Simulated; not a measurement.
# Photoemission of the MXene Cr3C2 with F ends, part 2 of 3

Wanted: the XPS lines and the band structure of the MXene Cr3C2 with F ends.

DFT, LDA, plane-wave PAW, default files, scalar-relativistic.

So far, work function, upper face (eV): step 2 (relaxing the atoms) 6.28.

## 3. Layer-resolved bands, DOS and potential

The main run: bands along the zone's path, each state's share in the top and middle regions, the DOS and the planar potential.

input.yaml reads:

```yaml
crystal:
  lattice:
    - [2.9278935725, 0.0, 0.0]
    - [-1.4639467862, 2.5356302133, 0.0]
    - [0.0, 0.0, 22.3]
  atoms:
    - { symbol: F, position: [0.6666666667, 0.3333333333, 0.6481996689] }
    - { symbol: Cr, position: [0.3333333333, 0.6666666667, 0.593102127], spin: 3.0 }
    - { symbol: C, position: [0.0, 0.0, 0.5516502256] }
    - { symbol: Cr, position: [0.6666666667, 0.3333333333, 0.5], spin: 3.0 }
    - { symbol: C, position: [0.3333333333, 0.6666666667, 0.4483497744] }
    - { symbol: Cr, position: [0.0, 0.0, 0.406897873], spin: 3.0 }
    - { symbol: F, position: [0.6666666667, 0.3333333333, 0.3518003311] }
magnetization:
  spin_polarized: true
kpoints:
  mp_grid: { grid: [18, 18, 1] }
scf:
  occupations: { method: fermi_dirac, width: 0.05 }
  n_extra_bands: 8
hamiltonian:
  xc: lda
  pseudopotentials: { kind: paw }
output:
  forces: true
  write_potential: true
  volumetric_format: []
  efg: { contact_densities: true }
  dos:
    projected: true
    de: 0.05
    e_range: [-30, 12]
    method: { smearing: { sigma: 0.15, scheme: gaussian } }
  eigenstates:
    kpoints:
      - [0.33333333, 0.33333333, 0.0]
      - [0.31666667, 0.31666667, 0.0]
      - [0.3, 0.3, 0.0]
      - [0.28333333, 0.28333333, 0.0]
      - [0.26666667, 0.26666667, 0.0]
      - [0.25, 0.25, 0.0]
      # [... 40 more points ...]
      - [0.36666667, 0.26666667, 0.0]
      - [0.35, 0.3, 0.0]
    e_range: [-8.0, 4.0]
    unfold:
      supercell_matrix: [[1, 0, 0], [0, 1, 0], [0, 0, 1]]
      layers:
        axis: 3
        edges: [0.172428, 0.437123, 0.437223, 0.562777, 0.562877, 0.827571]
```

Command:

```sh
> dft run input.yaml --threads 8 --pin off --max-ram 12288MiB --backend cpu --events-out ev --progress --plain --runs-dir out
```

Numbers of over 12 decimals in the logs are rounded to 6 here.

The log of the run:

```text
[...]
Crystal: 7 atoms, lattice volume = 165.556 Å³
Basis set: ecut = 420 eV, 3219 PW (Γ)
Bands: 40, of which v1, the nominal top of the filled ones, is band 32 counted from 1 (31 counted from 0)
Symmetry: 12 space group operations
[...]
k-points: 37 of 324
[...]
Starting moments: Σ|m| = 9 μB on 3 of 7 sites
[...]
SCF iter   1: F=—  HF=-12059.784427 eV  |F-HF|=—  |Δ(HF+E_count)|=         —  Δρ=1.47e-1 (↑1.47e-1 ↓6.50e-2)  dr2=6.51e1  dr2_m=6.99e0  M=3.327 μB ∫|m|=3.459 μB  β_m=0.30  ethr=3.10e-3  ⟨swp⟩=10.7  Hψ=17131  notcnv=0
[...]
SCF iter  14: F=-12042.896890 eV  HF=-12042.896890 eV  |F-HF|=4.91e-11  |Δ(HF+E_count)|=   3.12e-9  Δρ=1.13e-7 (↑9.25e-8 ↓1.13e-7)  dr2=4.91e-11  dr2_m=5.84e-12  M=4.643 μB ∫|m|=5.044 μB  ethr=6.32e-12  ⟨swp⟩=6.3  Hψ=15456  notcnv=0
SCF 1 converged in 14 iterations: F = -12042.896890 eV  dr2 = 4.91e-11
[...]
SCF iter   1: F=—  HF=-12060.368457 eV  |F-HF|=—  |Δ(HF+E_count)|=         —  Δρ=1.30e-1 (↑1.30e-1 ↓1.14e-1)  dr2=6.75e1  dr2_m=9.40e0  M=1.652 μB ∫|m|=2.439 μB  β_m=0.30  ethr=3.10e-3  ⟨swp⟩=10.8  Hψ=15913  notcnv=0
[...]
SCF iter  18: F=-12042.896890 eV  HF=-12042.896890 eV  |F-HF|=1.46e-11  |Δ(HF+E_count)|=  4.37e-10  Δρ=4.60e-8 (↑4.60e-8 ↓3.86e-8)  dr2=1.90e-11  dr2_m=7.47e-14  M=4.643 μB ∫|m|=5.044 μB  ethr=1.00e-12  ⟨swp⟩=5.6  Hψ=16174  notcnv=0
SCF 2 converged in 18 iterations: F = -12042.896890 eV  dr2 = 1.90e-11
[...]
NSCF: frozen V_eff on 48 k-points
SCF converged after 14 iterations
Magnetization: 4.6431 μB (34.3215 up, 29.6785 down)
Absolute magnetization: 5.0743 μB (∫|ρ↑−ρ↓|, with the PAW one-centre terms)
[...]
Per-site moments (μB) at R_I (Å): [(0.070052, 0.862033), (1.784902, 0.794745), (-0.072261, 0.794745), (0.290159, 0.843778), (-0.072261, 0.794745), (1.784902, 0.794745), (0.070052, 0.862033)]
Free energy (F): -12042.896890 eV
[...]
Internal energy: -12042.872262 eV  (E = F + TS)
E sigma→0 (E₀):  -12042.884576 eV
Entropy (-TS):   -0.024629 eV (-3.518 meV/atom)
Fermi energy:    1.584861 eV
[...]
--- Forces (eV/Å), atoms counted from 1 ---
  atom   1  F     -0.00000000    -0.00000000    -0.00967586
  atom   2  Cr     0.00000000    -0.00000000    -0.01138318
  atom   3  C      0.00000000    -0.00000000     0.01233828
  atom   4  Cr    -0.00000000     0.00000000     0.00000000
  atom   5  C      0.00000000     0.00000000    -0.01233828
  atom   6  Cr    -0.00000000    -0.00000000     0.01138318
  atom   7  F      0.00000000     0.00000000     0.00967586
  max |Σ_I F_I| component: 1.57e-16 eV/Å
--- PAW observables at the nuclei: V_zz in 10²¹ V/m², potentials from the cell's mean, atoms counted from 1 ---
  atom   1  F  V_zz =    -1.014170   η = 0.0000   by run symmetry: allowed
            electrostatic potential = -730.898034 V   contact ρ = 3085.545701 e/Å³   contact ρ_s (e/Å³): all electrons +0.290484, valence +0.449730
  atom   2  Cr V_zz =    +4.467375   η = 0.0000   by run symmetry: allowed
[...]
atom   3  C  V_zz =    +0.616783   η = 0.0000   by run symmetry: allowed
[...]
atom   4  Cr V_zz =    -0.212917   η = 0.0000   by run symmetry: allowed
[...]
atom   5  C  V_zz =    +0.616783   η = 0.0000   by run symmetry: allowed
[...]
atom   6  Cr V_zz =    +4.467375   η = 0.0000   by run symmetry: allowed
[...]
atom   7  F  V_zz =    -1.014170   η = 0.0000   by run symmetry: allowed
[...]
--- Band table (eV; the first three rows and the last of 74) ---
  k-point 0 ↑: bands = [... 28 lower, -0.6002, -0.6002, 0.2245, 0.4510, 0.4510, 1.0867, 1.0867, 1.7328, ... 4 higher]
  k-point 1 ↑: bands = [... 28 lower, -0.5816, -0.4978, 0.2458, 0.4943, 0.4945, 1.0704, 1.1017, 1.7273, ... 4 higher]
  k-point 2 ↑: bands = [... 28 lower, -0.6717, -0.2883, 0.3500, 0.5856, 0.6075, 1.0394, 1.1473, 1.7399, ... 4 higher]
  k-point 36 ↓: bands = [... 28 lower, 1.4074, 1.7135, 1.7135, 2.8400, 2.8594, 2.8594, 3.2136, 3.6812, ... 4 higher]
```

The job ended after 51 s (8 threads of Arm Neoverse N1, shared host; peak memory 0.91 GiB).

Numbers from this step:

| Item | Value |
| --- | --- |
| free energy | -12042.8969 eV |
| energy at zero smearing | -12042.8846 eV |
| smearing term TS | 0.02463 eV |
| Fermi energy | 1.585 eV |
| magnetization | 4.643 μB |
| absolute magnetization | 5.074 μB |
| site moments | 0.07005, 1.785, -0.07226, 0.2902, -0.07226, 1.785, 0.07005 μB |
| zero of energy | Fermi level |
| share of occupied states in no projected shell | 0.0053 of the occupied states in the window |
| DOS at the Fermi level | 3.143 states/eV/cell |
| work function, upper face | 6.285 eV |
| work function, lower face | 6.285 eV |

A(k,E), total, spin up over k along the path and E. Zero: Fermi level.

Ten even steps from '_' (0.16 eV⁻¹) to '@' (6.08 eV⁻¹), each cell a mean:
```
::--==--::....__..::__________..::________..::::::..::==--::
::::--::::::::::::----::....----::::::::....::::::::==--::::
==--::::::..________..--==--::________....::::::::--::::--==
....::----==--::....__......____..::--==++++++++++----::....
::------------======================------==++++++==------::
==++**********++==--------------====++##%%%%@@@@@@%%##**====
%%##**++++++**%%%%**++++====++**##%%%%%%##++==--==++**%%%%%%
++++--::......::--++************++==--::..__________....--++
__..::====--::......::::::::::::::..__________________..::__
________..::--================::..__________________....____
__________________....::--::::::::..______________....______
________________..::--**##**==::..::::....______....________
____________..::--====::..::========----========..__________
::::::::::------==--..______..::------====------==--::::::::
------------====------======----------------------==--------
....::--==**++==++++++==--====++++==--------------====::....
********==::::--::..............::--::::------------==******
====----::--====--------------==----++======================
====++****++====++**##@@@@@@%%****++==++++++++++++****++====
##**++++++****++====--::::::----====++++++============++**##
%%##********++++::..__________..::==++++==--::::::::--==**##
....::....____..::..__________..::......::::::::::::----::..
```
Columns: k along the path (Å⁻¹) from 0 to 3.38; rows upwards: E (eV) from -7.7 to 2.24.

A(k,E), total, spin dn over k along the path and E. Zero: Fermi level.

Values in eV⁻¹, 12 rows by 16 columns, each cell a mean:
```
3.37 3.41 3.69 2.72 1.66 1.33 1.81 1.52 1.38 2.03 3.54 4.90 4.67 4.61 3.94 3.37
2.93 2.74 3.03 4.00 4.27 3.73 3.20 3.43 4.07 4.25 3.76 3.05 3.00 2.46 2.32 2.93
2.49 1.48 0.94 1.22 1.99 2.60 2.90 2.74 2.36 1.95 1.88 1.53 1.35 1.51 2.00 2.47
0.94 1.66 1.81 1.31 0.95 1.14 1.33 1.36 1.35 1.00 0.36 0.22 0.20 0.22 0.72 0.95
0.16 0.21 0.49 1.09 1.59 2.00 2.27 2.08 1.31 0.55 0.22 0.17 0.17 0.56 0.65 0.16
0.14 0.15 0.19 0.30 0.89 1.93 3.02 2.60 1.46 1.23 1.18 1.00 0.90 0.76 0.18 0.14
0.55 0.63 1.02 1.29 1.80 1.59 0.50 0.94 1.81 1.97 2.16 2.29 2.33 1.39 0.75 0.56
2.04 2.08 2.28 2.86 2.20 1.83 2.07 1.97 1.89 2.16 2.02 1.86 1.81 2.25 2.01 2.03
2.35 2.87 2.55 2.15 2.36 1.98 1.67 1.79 2.23 2.29 1.82 1.96 2.03 2.19 2.77 2.35
3.02 2.81 3.20 2.96 3.15 3.91 4.37 4.14 3.54 2.95 3.21 3.28 3.34 3.35 3.11 3.04
4.69 3.99 3.87 3.87 2.52 1.50 1.00 1.25 1.94 3.22 3.39 2.57 2.28 2.36 3.07 4.56
1.07 1.34 0.81 0.54 1.01 1.04 0.80 0.93 1.11 0.81 1.10 1.73 1.46 1.70 1.92 1.18
```
Columns: k along the path (Å⁻¹) from 0 to 3.38; rows upwards: E (eV) from -7.7 to 2.24.

A(k,E), top over k along the path and E. Zero: Fermi level.

Ten even steps from '_' (0.11 eV⁻¹) to '@' (4.16 eV⁻¹), each cell a mean:
```
--========::........__......__....__..::--++******========--
========--====--------::::::----------==++========++**++====
++==------::----::::::--------::----====----------::::::==++
......::--========++++======++++======------::::::::::::....
::::......::::::--------------::----::::::::::::::::::::::::
--========------::::::::::::::::::::--======++++++====------
==============++==----::::::----==++====----::::::----==++==
--::::........::--==============--::....____________....::--
____..::::....__......::::::..::....________________________
__________....::::::::------::..____________________________
________________....::------::::::..________________________
______________....::----==----::..::::::..........__________
________........::::::..__..::::::::::::--------::....______
::::::::::::::::::....__..__....::::::::::::::::::::::::::::
..::::::::::::::::--------------::::::::::::::::::::::::....
......::--------==--------------==--::::::::::..::::::::....
====----::::::--::::::::::::::::::----::::::::::::--------==
========++********##%%%%%%%%%%####********######****++======
++**%%%%##**++****####%%%%%%####****++++++++++****##%%%%**++
@@%%##**##%%%%##++==--::..::::--==**##%%**++++++====++**%%@@
######****======--..__________..::==========--------==++**##
..........______........__..........__..::::::::::::----....
```
Columns: k along the path (Å⁻¹) from 0 to 3.38; rows upwards: E (eV) from -7.7 to 2.24.

A(k,E), middle over k along the path and E. Zero: Fermi level.

Ten even steps from '0' (0.14 eV⁻¹) to '9' (4.22 eV⁻¹), each cell a mean:
```
343332111101110111123332223443
333334333332223333443333334433
543332222223332222234444432345
124566654443334444556677776421
553333345555555555445567655666
444322222344444434443333332234
333443333334443443332211112343
221122344565455421110000001112
001222111225653331000000001000
000001223335553212100000011000
000000001234444331112111110000
000000111343333333433333200000
111111134431012443344444321111
444444665311211244443333444444
444567765567776655566666676444
334787666542223555555555556533
999743321100000112323334456899
433222211111111111233322222334
221122111112221111111111111122
433233321100000111222111111234
122211121000000012111100001122
000000001110001110001100011100
```
Columns: k along the path (Å⁻¹) from 0 to 3.38; rows upwards: E (eV) from -7.7 to 2.24.

Peaks of A(k,E) at the labelled points: for each region the eleven nearest the zero at most, each over 6 % of that point's highest, less those above the energy where the solved bands run out; weight and spread sum the levels within three half widths or 0.3 eV, so near peaks share levels. Peaks of the spectral function, the first 40 of 88 rows:

```tsv
point	weight on	E (eV)	A (1/eV)	weight near the peak	rms spread of levels (eV)
K	total	-5.4	8.939	6	0.133
K	total	-4.58	3.42	3	0.214
K	total	-4.12	5.334	4	0.198
K	total	-3.74	5.105	4	0.198
K	total	-1	6.07	5	0.217
K	total	-0.54	6.777	5	0.226
K	total	0.14	6.824	4	0.156
K	total	1.26	11.36	6	0.138
K	total	2.06	6.377	4	0.191
K	top	-5.46	2.125	1.779	0.254
K	top	-4.58	0.873	0.74	0.215
K	top	-4.14	1.319	1.211	0.317
K	top	-3.74	1.229	0.96	0.198
K	top	-1.02	2.213	1.054	0.074
K	top	-0.54	2.578	1.635	0.177
K	top	0.14	1.596	0.767	0.123
K	top	1.26	3.825	2.081	0.144
K	top	2.06	2.036	1.355	0.196
K	middle	-5.3	4.948	3.269	0.116
K	middle	-4.58	1.671	1.518	0.213
K	middle	-4.12	2.692	2.078	0.198
K	middle	-3.74	2.643	2.078	0.198
K	middle	-0.9	1.765	1.298	0.195
K	middle	-0.54	1.617	1.729	0.289
K	middle	-0.16	2.63	2.919	0.264
K	middle	0.14	3.629	2.464	0.167
K	middle	1.26	3.701	1.837	0.118
K	middle	2.08	2.337	1.285	0.174
Γ	total	-4.4	6.973	6	0.217
Γ	total	-2.94	7.167	3	0.003
Γ	total	-2.22	10.16	5	0.055
Γ	total	-1.42	7.491	5	0.147
Γ	total	-1.16	6.497	5	0.147
Γ	total	-0.48	7.2	3	0.023
Γ	total	0.16	6.024	4	0.176
Γ	total	0.56	8.603	6	0.198
Γ	total	1.36	7.334	4	0.114
Γ	total	2.16	2.97	2	0.152
Γ	top	-4.66	1.832	1.255	0.159
Γ	top	-4.42	1.794	1.66	0.222
```

The DOS has structure finer than the step of the table below, so its rows give means over 2 eV, whole bins alone (the curve runs from -26.1 to 2.02 eV). Peaks (eV: height): total -23.9: 9.54, -6.6: 7.56, -6.0: 8.25, 0.7: 7.22; Cr 3d -4.3: 2.60, -0.4: 6.20, 0.7: 6.39, 1.6: 5.54; F 2p -6.0: 5.97; C 2p -6.6: 1.14, -5.0: 2.06, -4.5: 2.07, 1.6: 0.852; C 2s -11.2: 2.46.

* holds the states left over by the projection beside any projected weight of its own. DOS against E, zero at the Fermi level; means over each step; 7 of 8 lines; values in states/eV/cell:

```tsv
E (eV)	total	Cr 3d	F 2p	C 2p	C 2s	Cr 4s	Cr 4p*
-24	2.00	0.0646	0.00745	0.00604	4.0e-4	0.0830	0.00756
-22	0	0	0	0	0	0	0
-20	0	0	0	0	0	0	0
-18	0	0	0	0	0	0	0
-16	0	0	0	0	0	0	0
-14	0.195	0.00649	0.00146	0.00823	0.0825	0.0890	0.00354
-12	1.63	0.360	0.0189	0.0476	0.969	0.185	0.0438
-10	0.171	0.0438	0.00120	0.00162	0.116	0.00367	0.00529
-8	1.22	0.280	0.624	0.247	0.0111	0.0435	0.0104
-6	6.33	1.20	3.91	0.986	0.0569	0.0717	0.0868
-4	4.28	1.88	0.722	1.58	0.0190	0.0113	0.0657
-2	1.55	1.18	0.132	0.215	0.00320	0.00229	0.0137
0	5.16	4.59	0.235	0.234	0.0219	0.0312	0.0381
```

Sums over each group's atoms; a table of it gives point samples, which can step over narrow peaks. DOS of the group against E, zero at the Fermi level; 7 of 14 lines; values in states/eV:

```tsv
E (eV)	inner group: Cr 3d	layer 2: Cr 3d	other layers: Cr 3d	layer 1: F 2p	other layers: F 2p	layer 3: C 2p	inner group: C 2p
-26	0	0	0	0	0	0	0
-24	0.00281	0.0963	0.0963	0.0125	0.0125	0.0113	0.0113
-22	0	0	0	0	0	0	0
-20	0	0	0	0	0	0	0
-18	0	0	0	0	0	0	0
-16	0	0	0	0	0	0	0
-14	4.1e-4	3.7e-4	3.7e-4	3.7e-4	3.7e-4	0.00132	0.00132
-12	0.0439	0.0431	0.0431	0.00528	0.00528	0.0230	0.0230
-10	0	0	0	0	0	0	0
-8	0.0590	0.0590	0.0590	0.0897	0.0897	0.0883	0.0883
-6	0.174	0.618	0.618	2.88	2.88	0.296	0.296
-4	1.23	0.589	0.589	0.425	0.425	0.921	0.921
-2	0.449	0.326	0.326	0.0541	0.0541	0.0622	0.0622
0	1.33	0.862	0.862	0.0685	0.0685	0.0783	0.0783
```

Simulated valence spectra by photon energy, shown to 13 eV, since a deeper line would dwarf them at some energies; the 100 % can be that line's tail at the edge; this run's widths, added to any smearing of the DOS itself: Gaussian 0.45 eV, Lorentzian 0.05 eV. Table of intensity by binding energy, zero at the Fermi level; values in % of the maximum within 13 eV:

```tsv
binding energy (eV)	21.2 eV	150 eV	1486.7 eV	5414.7 eV	5950 eV
-1.0	0.342	0.446	0.394	0.122	0.114
-0.5	1.08	1.55	1.36	0.389	0.361
0.0	23.9	36.1	31.7	8.80	8.14
0.5	59.2	88.7	76.2	19.4	17.8
1.0	32.2	45.9	39.3	9.71	8.82
1.5	18.5	24.5	20.7	4.71	4.22
2.0	16.6	20.2	16.9	3.73	3.33
2.5	18.4	17.4	14.2	3.27	2.93
3.0	29.0	19.9	15.8	3.78	3.40
3.5	51.5	31.4	25.0	6.21	5.63
4.0	79.4	50.4	40.1	10.3	9.40
4.5	86.5	53.6	43.5	12.8	11.9
5.0	78.3	46.4	37.6	13.3	12.5
5.5	79.0	65.2	48.8	18.8	17.8
6.0	97.9	98.7	71.9	28.0	26.5
6.5	93.8	86.7	70.7	37.0	36.1
7.0	74.4	66.7	55.2	31.0	30.4
7.5	31.8	25.6	22.5	14.0	13.9
8.0	10.1	7.11	6.81	4.69	4.70
8.5	1.28	0.983	0.977	0.669	0.667
9.0	0.393	0.366	0.450	0.337	0.335
9.5	0.276	0.293	0.471	0.400	0.399
10.0	0.250	0.327	0.723	0.674	0.673
10.5	1.23	1.74	5.45	5.19	5.17
11.0	12.0	22.2	71.4	68.6	68.3
11.5	-	26.1	88.8	92.9	93.1
12.0	-	8.52	33.8	40.3	40.8
12.5	-	3.77	17.5	24.2	24.7
```

Maxima picked by a test of local sharpness, so broad peaks and shoulders can be missing; peaks within 0.45 eV of a curve's cut are left out. Valence peaks, by row:

```tsv
photon energy (eV)	binding energy (eV)	height (% of the maximum within 13 eV)	main shell	its share (%)
21.2	6.6	95.25	F 2p	60.11
21.2	5.9	100	F 2p	67.84
21.2	4.4	87.03	C 2p	61.29
21.2	0.45	59.69	Cr 3d	80.45
150	23.9	106.5	F 2s	96.46
150	11.25	30.74	C 2s	52.71
150	5.9	100	F 2p	76.66
150	4.3	54.39	Cr 3d	69.32
150	0.45	89.73	Cr 3d	93.41
1487	23.9	1008	F 2s	99.1
1487	11.3	100	C 2s	80.67
1487	6.6	71.7	F 2p	54.6
1487	5.95	72.45	F 2p	64.16
1487	4.35	43.83	Cr 3d	73
1487	0.45	77.25	Cr 3d	91.04
5415	23.9	1304	F 2s	98.65
5415	11.35	100	C 2s	79.36
5415	6.65	38.99	F 2s	34.14
5415	4.8	13.61	Cr 3d	35.43
5415	0.4	19.9	Cr 3d	66.77
5950	23.9	1312	F 2s	98.59
5950	11.35	100	C 2s	78.75
5950	6.65	38.13	F 2s	35.1
5950	4.85	12.77	Cr 3d	31.8
5950	0.4	18.23	Cr 3d	63.49
```

From the Fermi level. Table of planar mean, electrostatic potential by z:

```tsv
z (Å)	planar mean, electrostatic potential (eV)
0.0	6.29
0.5	6.29
1.0	6.29
1.5	6.29
2.0	6.29
2.5	6.29
3.0	6.29
3.5	6.29
4.0	6.29
4.5	6.29
5.0	6.28
5.5	6.28
6.0	6.27
6.5	6.17
7.0	5.48
7.5	-1.14
8.0	-6.13
8.5	-8.19
9.0	-13.0
9.5	-13.5
10.0	-12.3
10.5	-9.84
11.0	-13.0
11.5	-11.7
12.0	-10.2
12.5	-13.4
13.0	-13.4
13.5	-11.8
14.0	-6.90
14.5	-5.06
15.0	2.50
15.5	5.90
16.0	6.23
16.5	6.28
17.0	6.28
17.5	6.29
18.0	6.29
18.5	6.29
19.0	6.29
19.5	6.29
20.0	6.29
20.5	6.29
21.0	6.29
21.5	6.29
22.0	6.29
```

(Part 2 of 3 ends here.)

[Logs are printed without paths, hosts, clocks, repeated set-up lines and the standing remarks that a program may print on its own settings, such as how far it seeks lower states.]

[Hosts, paths, dates, database ids (printed as entryN), source tags and the programs' standing remarks are cut or masked in the printed files.]

[Maps of the electrostatic potential energy from the program leave out the sawtooth potential of an applied field or a dipole correction, so their vacuum need not be flat; work functions include it.]
